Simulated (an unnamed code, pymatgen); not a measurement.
# Powder indexing, worked

Radiation: neutrons of λ = 2.0775 Å. One phase. Its formula is PbTiSc2Si.

Calculated pattern (pymatgen): kinematic powder neutron diffraction, constant wavelength, bound coherent scattering lengths of natural elements, Lorentz factor 1/(sin² θ cos θ), nuclear scattering alone, no thermal factor. Listed are lines of intensity 0.1 or more between 0° and 75°.

```csv
2θ (°),d (Å),I
18.817,6.3544,14.6
29.021,4.1458,7.9
38.166,3.1772,15.8
39.140,3.1011,0.1
39.865,3.0469,13.1
43.767,2.7870,100.0
55.818,2.2192,60.2
56.373,2.1991,0.2
56.550,2.1928,54.7
58.735,2.1181,18.5
60.147,2.0729,7.1
64.808,1.9384,4.0
70.279,1.8047,23.6
71.411,1.7798,10.3
72.866,1.7491,15.1
```

Q: What are the crystal system, the lattice parameters and the possible space groups?

A cell with tetragonal axes accounts for every line: 1/d² = (h² + k²)/a² + l²/c². Least squares over the listed lines gives 1/a² = 0.051991 and 1/c² = 0.006191 Å⁻².

| 2θ (°) | 1/d² obs | hkl | 1/d² calc |
| --- | --- | --- | --- |
| 18.817 | 0.02477 | 002 | 0.02477 |
| 29.021 | 0.05818 | 101 | 0.05818 |
| 38.166 | 0.09906 | 004 | 0.09906 |
| 39.140 | 0.10398 | 110 | 0.10398 |
| 39.865 | 0.10771 | 103 | 0.10771 |
| 43.767 | 0.12875 | 112 | 0.12875 |
| 55.818 | 0.20305 | 114 | 0.20304 |
| 56.373 | 0.20677 | 105 | 0.20678 |
| 56.550 | 0.20797 | 200 | 0.20796 |
| 58.735 | 0.22289 | 006 | 0.22289 |
| 60.147 | 0.23273 | 202 | 0.23273 |
| 64.808 | 0.26615 | 211 | 0.26615 |
| 70.279 | 0.30702 | 204 | 0.30703 |
| 71.411 | 0.31567 | 213 | 0.31568 |
| 72.866 | 0.32687 | 116 | 0.32687 |

Cell: a = 4.3857 Å, c = 12.7088 Å; volume 244.4 Å³.

All indices obey h+k+l=2n, so the lattice is body-centred (I). The space group sets no further condition on zones or rows. Absences alone leave I4, I-4, I4/m, I422, I4mm, I-4m2, I-42m and I4/mmm; intensities must choose among them.

In the model, 2 formula units of PbTiSc2Si fill the cell, 24.4 Å³ a site, density 5.07 g/cm³.

The pattern was computed from this structure, PbTiSc2Si, I4mm (no. 107):

```csv
site,atom,x,y,z,occupancy
2a,Pb,0,0,0.0645,1
2a,Ti/Sc,1/2,1/2,0.0667,0.5/0.5
4b,Sc/Ti,1/2,0,0.2519,0.75/0.25
2a,Si,0,0,0.3726,1
```

A made-up structure: cell and coordinates come from a r2SCAN relaxation of a made-up starting structure. For this simulation it was changed by hand, without relaxation: 0.5 of the Ti on site 2 is exchanged with Sc of site 3.

Wall times of the underlying runs (Sc2TiSiPb), all on 4 threads of Arm Neoverse V1, shared host:

| program | run | level | atoms | k-mesh | cutoff | wall time |
| --- | --- | --- | --- | --- | --- | --- |
| pymatgen | neutron powder pattern | – | – | – | – | 1.4 s |
| unnamed code | cell relaxation | r2SCAN | 5 | 8×8×8 | 500 eV | 2.7 min |

[Logs are printed without paths, hosts, clocks, repeated set-up lines and the standing remarks that a program may print on its own settings, such as how far it seeks lower states.]

[A formula made up here can match a known compound.]
